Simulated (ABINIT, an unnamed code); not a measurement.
# AlGaP2 (zincblende [001] superlattice) (P-4m2): G0W0 on several meshes in ABINIT

Wanted: mesh dependence and cost of G0W0 for AlGaP2 (zincblende [001] superlattice) (P-4m2).

Main program and level: ABINIT 10.8.3; LDA and many-body steps on it, plane waves.

The structure was built from a prototype and need not be the compound's stable phase.

**1. The structure**

Symmetry: P-4m2, No. 115, tetragonal system. The conventional cell has a = 3.832 Å, b = 3.832 Å, c = 5.405 Å, α = 90.00°, β = 90.00°, γ = 90.00°. Ga has 4 P at 2.34 Å nearest. P has 2 Ga at 2.34 Å and 2 Al at 2.35 Å nearest. Al has 4 P at 2.35 Å nearest. It derives from GaP. Farther neighbours are not listed.

Structure file:

```cif
data_structure
_symmetry_space_group_name_H-M 'P 1'
_symmetry_Int_Tables_number 1
_cell_length_a 3.8318
_cell_length_b 3.8318
_cell_length_c 5.4048
_cell_angle_alpha 90.000
_cell_angle_beta 90.000
_cell_angle_gamma 90.000
_cell_volume 79.36
loop_
_atom_site_label
_atom_site_type_symbol
_atom_site_fract_x
_atom_site_fract_y
_atom_site_fract_z
_atom_site_occupancy
Ga1 Ga 0.00000 0.00000 0.12500 1
P2 P 0.50000 0.00000 0.37425 1
Al3 Al 0.50000 0.50000 0.62500 1
P4 P 0.00000 0.50000 0.87575 1
```

The structure was relaxed with LDA. The structure type comes from a generator and need not be one that this composition takes. The runs that relaxed it are not among those shown.

**2. Empty states on the mesh, 4×4×4 mesh, 317 bands**

This step: ABINIT 10.8.3; DFT, LDA, plane waves, norm-conserving pseudopotentials.

The sums over transitions need many empty states on a uniform mesh; this step solves for them.

File run.abi:

```
acell 3*1.0 Angstrom
rprim 
  3.831797478269 -0.000000000000 -0.000000000000
  -0.000000000000 3.831797478269 0.000000000000
  -0.000000000000 0.000000000000 5.404841216857
ntypat 3
znucl 31 15 13
natom 4
typat 1 2 3 2
xred 
  0.000000000000 0.000000000000 0.125000000000
  0.500000000000 0.000000000000 0.374249172141
  0.500000000000 0.500000000000 0.625000000000
  0.000000000000 0.500000000000 0.875750827859
pp_dirpath "pseudos"
pseudos "Ga.upf, P.upf, Al.upf"
ecut 45
ngkpt 4 4 4
nshiftk 1
shiftk 0 0 0
kptopt 1
chksymbreak 0
iscf -2
irdden 1
istwfk *1
nband 317
nbdbuf 28
tolwfr 1e-09
nstep 60
prtvol 0
indata_prefix "in"
outdata_prefix "out"
tmpdata_prefix "tmp"
```

Launch:

```bash
> OMP_NUM_THREADS=1 mpirun -n 4 abinit run.abi > log
```

Numbers of over 12 decimals in the logs are rounded to 6 here.

Log:

```text
.Version 10.8.3 of ABINIT. v10.8.2 released Aug 2026.

 Symmetries : space group P-4 m 2 (#115); Bravais tP (primitive tetrag.)
[... echo of the input left out ...]
== DATASET  1 ==================================================================
-   mpi_nproc: 4, omp_nthreads: 1 (-1 if OMP is not activated)

--- !DatasetInfo
iteration_state: {dtset: 1, }
dimensions: {natom: 4, nkpt: 18, mband: 317, nsppol: 1, nspinor: 1, nspden: 1, mpw: 7774, }
cutoff_energies: {ecut:  45.0, pawecutdg:  -1.0, }
[...]
4.72649    4.73637    4.73637    4.75309    4.75453    4.75453    4.75492    4.76149
   4.79955    4.81369    4.81370    4.81571    4.82716    4.83215    4.84695    4.86818
   4.87143    4.87371    4.87461    4.87701    4.88369
 prteigrs : prtvol=0 or 1, do not print more k-points.

== END DATASET(S) ==============================================================
================================================================================

 -outvars: echo values of variables after computation  --------
            nband         317
             nkpt          18
          spgroup         115
 [... the other variables as echoed above ...]

 Calculation completed.
```

The job ended after 9.3 min (4 MPI ranks of Arm Neoverse V2, shared host; peak memory 0.99 GiB; 37 min of CPU time).

This step gave:

| Item | Value |
| --- | --- |
| gap | 1.440 eV |
| k of the valence top | 0, 0, 0 |
| k of the conduction bottom | 0.5, 0.5, 0 |
| least direct gap | 1.496 eV |
| k points computed | 18 |
| lowest point of the top converged band, above the valence top | 119.0700 eV |

On this mesh the gap is 1.440 eV.

The density comes from a self-consistent run that is not shown.

**3. Screening, 4×4×4 mesh, 128 bands, screening to 176.9 eV**

The RPA dielectric matrix is built and inverted for each q.

This step: RPA screening on LDA, plane waves, norm-conserving pseudopotentials.

run.abi: that of step 2 with these lines changed.

```diff
@@ -22,10 +22,11 @@
 chksymbreak 0
-iscf -2
-irdden 1
 istwfk *1
-nband 317
-nbdbuf 28
-tolwfr 1e-09
-nstep 60
-prtvol 0
+occopt 1
+irdwfk 1
+optdriver 3
+nband 128
+ecuteps 6.5
+inclvkb 2
+awtr 1
+symchi 1
 indata_prefix "in"
```

Log:

```text
.Version 10.8.3 of ABINIT. v10.8.2 released Aug 2026.

 Symmetries : space group P-4 m 2 (#115); Bravais tP (primitive tetrag.)
[... echo of the input left out ...]
== DATASET  1 ==================================================================
-   mpi_nproc: 4, omp_nthreads: 1 (-1 if OMP is not activated)

--- !DatasetInfo
iteration_state: {dtset: 1, }
dimensions: {natom: 4, nkpt: 18, mband: 128, nsppol: 1, nspinor: 1, nspden: 1, mpw: 7774, }
cutoff_energies: {ecut:  45.0, pawecutdg:  -1.0, }
electrons: {nelect:   3.40000000E+01, charge:   0.00000000E+00, occopt:   1.00000000E+00, tsmear:   1.00000000E-02, }

 SCREENING: Calculation of the susceptibility and dielectric matrices

 Based on a program developped by R.W. Godby, V. Olevano, G. Onida, and L. Reining.
 Incorporated in ABINIT by V. Olevano, G.-M. Rignanese, and M. Torrent.
.Using double precision arithmetic ; gwpc =  8

[... cell and pseudopotentials left out ...]
--------------------------------------------------------------------------------

 ==== K-mesh for the wavefunctions ====
 Number of points in the irreducible wedge :    18
[... list of points left out ...]
 Together with  8 symmetry operations and time-reversal symmetry
 yields    64 points in the full Brillouin Zone.

 ==== Q-mesh for the screening function ====
 Number of points in the irreducible wedge :    18
[... list of points left out ...]
 Together with  8 symmetry operations and time-reversal symmetry
 yields    64 points in the full Brillouin Zone.

 setmesh: FFT mesh size selected  =    36x   36x   48
          total number of points  =        62208

 vcoul_init : cutoff-mode = AUXILIARY_FUNCTION
 q-points for optical limit:   1
     1)      0.000010    0.000020    0.000030

- screening: taking advantage of time-reversal symmetry
- Maximum band index for partially occupied states nbvw = 17
- Remaining bands to be divided among processors   nbcw = 111
- Number of bands treated by each node ~27

 Number of electrons calculated from density =   34.0000; Expected =   34.0000
 average of density, n =  0.063488
 r_s =    1.5550
 omega_plasma =   24.3054 [eV]

 calculating chi0 at frequencies [eV] :
  1    0.000000E+00    0.000000E+00
  2    0.000000E+00    2.430540E+01

--------------------------------------------------------------------------------
  q-point number  1        q = ( 0.000000, 0.000000, 0.000000) [r.l.u.]
--------------------------------------------------------------------------------
[... chi0 elements left out ...]
 For q-point:  0.000010 0.000020 0.000030
  dielectric constant =  11.0611
  dielectric constant without local fields =  12.3881

  Average fulfillment of the sum rule on Im[epsilon] for q-point    1 :     48.35  [%]
[... wings left out ...]
  q-point number  2        q = ( 0.250000, 0.000000, 0.000000) [r.l.u.]
--------------------------------------------------------------------------------
[... chi0 elements left out ...]
  Average fulfillment of the sum rule on Im[epsilon] for q-point    2 :     52.91  [%]

 [... 16 further q-points ...]
```

Elapsed: 5.8 min, on 4 MPI ranks; peak memory 4 GiB.

Numbers from this step:

* ε∞ with local fields, on this mesh, along the program's q direction: 11.06
* the same without local fields: 12.39
* plasma frequency: 24.31 eV
* plane waves in the screening matrix: 403

Local fields lower ε∞ by 11 %. On a Γ-centred mesh this coarse the value itself is usually too large, while a short band sum pulls it down.

**4. 4×4×4**

The self-energy is evaluated for the states that the input lists, and the levels follow from it, in one-shot runs by the linearised quasiparticle equation.

This step: G0W0 on LDA, plane waves, norm-conserving pseudopotentials.

run.abi: that of step 3 with these lines changed.

```diff
@@ -25,8 +25,17 @@
 irdwfk 1
-optdriver 3
+optdriver 4
 nband 128
+gwcalctyp 0
+ecutsigx 45
+symsigma 1
+nkptgw 2
+kptgw 
+  0.0000000000 0.0000000000 0.0000000000
+  0.5000000000 0.5000000000 0.0000000000
+bdgw 
+  16 19
+  15 19
 ecuteps 6.5
-inclvkb 2
-awtr 1
-symchi 1
+irdscr 1
+ppmodel 1
 indata_prefix "in"
```

Log:

```text
.Version 10.8.3 of ABINIT. v10.8.2 released Aug 2026.

 Symmetries : space group P-4 m 2 (#115); Bravais tP (primitive tetrag.)
[... echo of the input left out ...]
== DATASET  1 ==================================================================
-   mpi_nproc: 4, omp_nthreads: 1 (-1 if OMP is not activated)

--- !DatasetInfo
iteration_state: {dtset: 1, }
dimensions: {natom: 4, nkpt: 18, mband: 128, nsppol: 1, nspinor: 1, nspden: 1, mpw: 7774, }
cutoff_energies: {ecut:  45.0, pawecutdg:  -1.0, }
electrons: {nelect:   3.40000000E+01, charge:   0.00000000E+00, occopt:   1.00000000E+00, tsmear:   1.00000000E-02, }

 SIGMA: Calculation of the GW corrections

 Based on a program developped by R.W. Godby, V. Olevano, G. Onida, and L. Reining.
 Incorporated in ABINIT by V. Olevano, G.-M. Rignanese, and M. Torrent.
.Using double precision arithmetic ; gwpc =  8

[... cell and pseudopotentials left out ...]
--------------------------------------------------------------------------------

 ==== K-mesh for the wavefunctions ====
 Number of points in the irreducible wedge :    18
[... list of points left out ...]
 Together with  8 symmetry operations and time-reversal symmetry
 yields    64 points in the full Brillouin Zone.

 ==== Q-mesh for screening function ====
 Number of points in the irreducible wedge :    18
[... list of points left out ...]
 Together with  8 symmetry operations and time-reversal symmetry
 yields    64 points in the full Brillouin Zone.

 vcoul_init : cutoff-mode = AUXILIARY_FUNCTION
 q-points for optical limit:   1
     1)      0.000010    0.000020    0.000030
 setmesh: FFT mesh size selected  =    45x   45x   64
          total number of points  =       129600

 Number of electrons calculated from density =   34.0000; Expected =   34.0000
 average of density, n =  0.063488
 r_s =    1.5550
 omega_plasma =   24.3054 [eV]

 === KS Band Gaps ===
  >>>> For spin  1
   Minimum direct gap =   1.4955 [eV], located at k-point      :   0.0000  0.0000  0.0000
   Fundamental gap    =   1.4397 [eV], Top of valence bands at :   0.0000  0.0000  0.0000
                                       Bottom of conduction at :   0.5000  0.5000  0.0000
 SIGMA fundamental parameters:
 PLASMON POLE MODEL  1
 number of plane-waves for SigmaX                 7731
 number of plane-waves for SigmaC and W            403
 number of plane-waves for wavefunctions          7731
 number of bands                                   128
 number of independent spin polarizations            1
 number of spinorial components                      1
 number of k-points in IBZ                          18
 number of q-points in IBZ                          18
 number of symmetry operations                       8
 number of k-points in BZ                           64
 number of q-points in BZ                           64
 number of frequencies for dSigma/dE                 9
 frequency step for dSigma/dE [eV]                0.25
 number of omega for Sigma on real axis              0
 max omega for Sigma on real axis  [eV]           0.00
 zcut for avoiding poles [eV]                     0.10

 EPSILON^-1 parameters (SCR file):
 dimension of the eps^-1 matrix on file            403
 dimension of the eps^-1 matrix used               403
 number of plane-waves for wavefunctions          7731
 number of bands                                   128
 number of q-points in IBZ                          18
 number of frequencies                               2
 number of real frequencies                          1
 number of imag frequencies                          1

 matrix elements of self-energy operator (all in [eV])

 Perturbative Calculation

--- !SelfEnergy_ee
iteration_state: {dtset: 1, }
kpoint     : [   0.000,    0.000,    0.000, ]
spin       : 1
KS_gap     :    1.495
QP_gap     :    2.316
Delta_QP_KS:    0.821
data: !SigmaeeData |
     Band     E0 <VxcDFT>   SigX SigC(E0)      Z dSigC/dE  Sig(E)    E-E0       E
       16   4.796 -12.580 -14.635   1.332   0.774  -0.292 -13.140  -0.560   4.236
       17   4.796 -12.580 -14.635   1.332   0.774  -0.292 -13.140  -0.560   4.236
       18   6.291  -9.593  -5.643  -3.622   0.798  -0.253  -9.331   0.261   6.553
       19   6.525 -11.318  -6.997  -3.635   0.793  -0.261 -10.774   0.544   7.069

--- !SelfEnergy_ee
iteration_state: {dtset: 1, }
kpoint     : [   0.500,    0.500,    0.000, ]
spin       : 1
KS_gap     :    3.850
QP_gap     :    4.856
Delta_QP_KS:    1.006
data: !SigmaeeData |
     Band     E0 <VxcDFT>   SigX SigC(E0)      Z dSigC/dE  Sig(E)    E-E0       E
       15   2.327 -11.480 -14.308   2.048   0.764  -0.309 -12.076  -0.596   1.731
       16   2.327 -11.480 -14.308   2.048   0.764  -0.309 -12.076  -0.596   1.731
       17   2.386 -10.990 -14.055   2.101   0.762  -0.312 -11.725  -0.735   1.651
       18   6.236  -9.313  -5.401  -3.574   0.801  -0.248  -9.042   0.271   6.506
       19   6.236  -9.313  -5.401  -3.574   0.801  -0.248  -9.042   0.271   6.506

== END DATASET(S) ==============================================================
================================================================================

 -outvars: echo values of variables after computation  --------
           etotal      0.0000000000E+00
            nband         128
             nkpt          18
          spgroup         115
 [... the other variables as echoed above ...]

 Calculation completed.
```

Run time: 38 s. Hardware: 4 MPI ranks; peak memory 3.6 GiB.

This step gave:

```
G0W0 gap on the points computed              : 2.270 eV
starting gap on the mesh                     : 1.440 eV
k of the valence top                         : 0, 0, 0
k of the conduction bottom                   : 0.5, 0.5, 0
Z at the valence top                         : 0.774
Z at the conduction bottom                   : 0.801
least direct G0W0 gap on the computed points : 2.317 eV
```

The gap on the mesh goes from 1.44 eV to 2.27 eV, a correction of +0.83 eV.

**5. Empty states on the mesh, 2×2×2 mesh, 140 bands**

This step: DFT, LDA, plane waves, norm-conserving pseudopotentials.

run.abi: that of step 4 with these lines changed.

```diff
@@ -17,3 +17,3 @@
 ecut 45
-ngkpt 4 4 4
+ngkpt 2 2 2
 nshiftk 1
@@ -22,20 +22,10 @@
 chksymbreak 0
+iscf -2
+irdden 1
 istwfk *1
-occopt 1
-irdwfk 1
-optdriver 4
-nband 128
-gwcalctyp 0
-ecutsigx 45
-symsigma 1
-nkptgw 2
-kptgw 
-  0.0000000000 0.0000000000 0.0000000000
-  0.5000000000 0.5000000000 0.0000000000
-bdgw 
-  16 19
-  15 19
-ecuteps 6.5
-irdscr 1
-ppmodel 1
+nband 140
+nbdbuf 12
+tolwfr 1e-09
+nstep 60
+prtvol 0
 indata_prefix "in"
```

Log:

```text
.Version 10.8.3 of ABINIT. v10.8.2 released Aug 2026.

 Symmetries : space group P-4 m 2 (#115); Bravais tP (primitive tetrag.)
[... echo of the input left out ...]
== DATASET  1 ==================================================================
-   mpi_nproc: 4, omp_nthreads: 1 (-1 if OMP is not activated)

--- !DatasetInfo
iteration_state: {dtset: 1, }
dimensions: {natom: 4, nkpt: 6, mband: 140, nsppol: 1, nspinor: 1, nspden: 1, mpw: 7774, }
cutoff_energies: {ecut:  45.0, pawecutdg:  -1.0, }
[...]
2.37091    2.37091    2.37792    2.42723    2.42803    2.42803    2.46756    2.47653
   2.49729    2.49729    2.55144    2.56085    2.60248    2.60496    2.70076    2.70742
   2.70749    2.71365    2.74533    2.74662
 prteigrs : prtvol=0 or 1, do not print more k-points.

== END DATASET(S) ==============================================================
================================================================================

 -outvars: echo values of variables after computation  --------
            nband         140
             nkpt           6
          spgroup         115
 [... the other variables as echoed above ...]

 Calculation completed.
```

Elapsed: 74 s, on 4 MPI ranks; peak memory 0.42 GiB; 4.9 min of CPU time.

This step gave:

```yaml
gap: 1.440 eV
k_of_the_valence_top: 0, 0, 0
k_of_the_conduction_bottom: 0.5, 0.5, 0
least_direct_gap: 1.496 eV
k_points_computed: 6
lowest_point_of_the_top_converged_band_above_the_valence_top: 62.1247 eV
```

On this mesh the gap is 1.440 eV.

(Part 1 of 2 ends here.)

[Paths, hosts, dates, memory and timing lines, banners, echoed tables and standing remarks are left out of the program output.]

[Logs are printed without paths, hosts, clocks, repeated set-up lines and the standing remarks that a program may print on its own settings, such as how far it seeks lower states.]

[Runs of the session that timed out or met a known fault of the program may be left out.]

[Hosts, paths, dates, database ids (printed as entryN), source tags and the programs' standing remarks are cut or masked in the printed files.]

[G0W0 gaps are taken among the corrected bands and points alone; a level outside them can change the order at an edge.]

[Where the unnamed code stands beside ABINIT at settings called matched, ABINIT's density can come from a denser mesh and the files from another edition; pairs whose starting gaps differed by over 0.03 eV were left out, so agreement reads better than it is.]
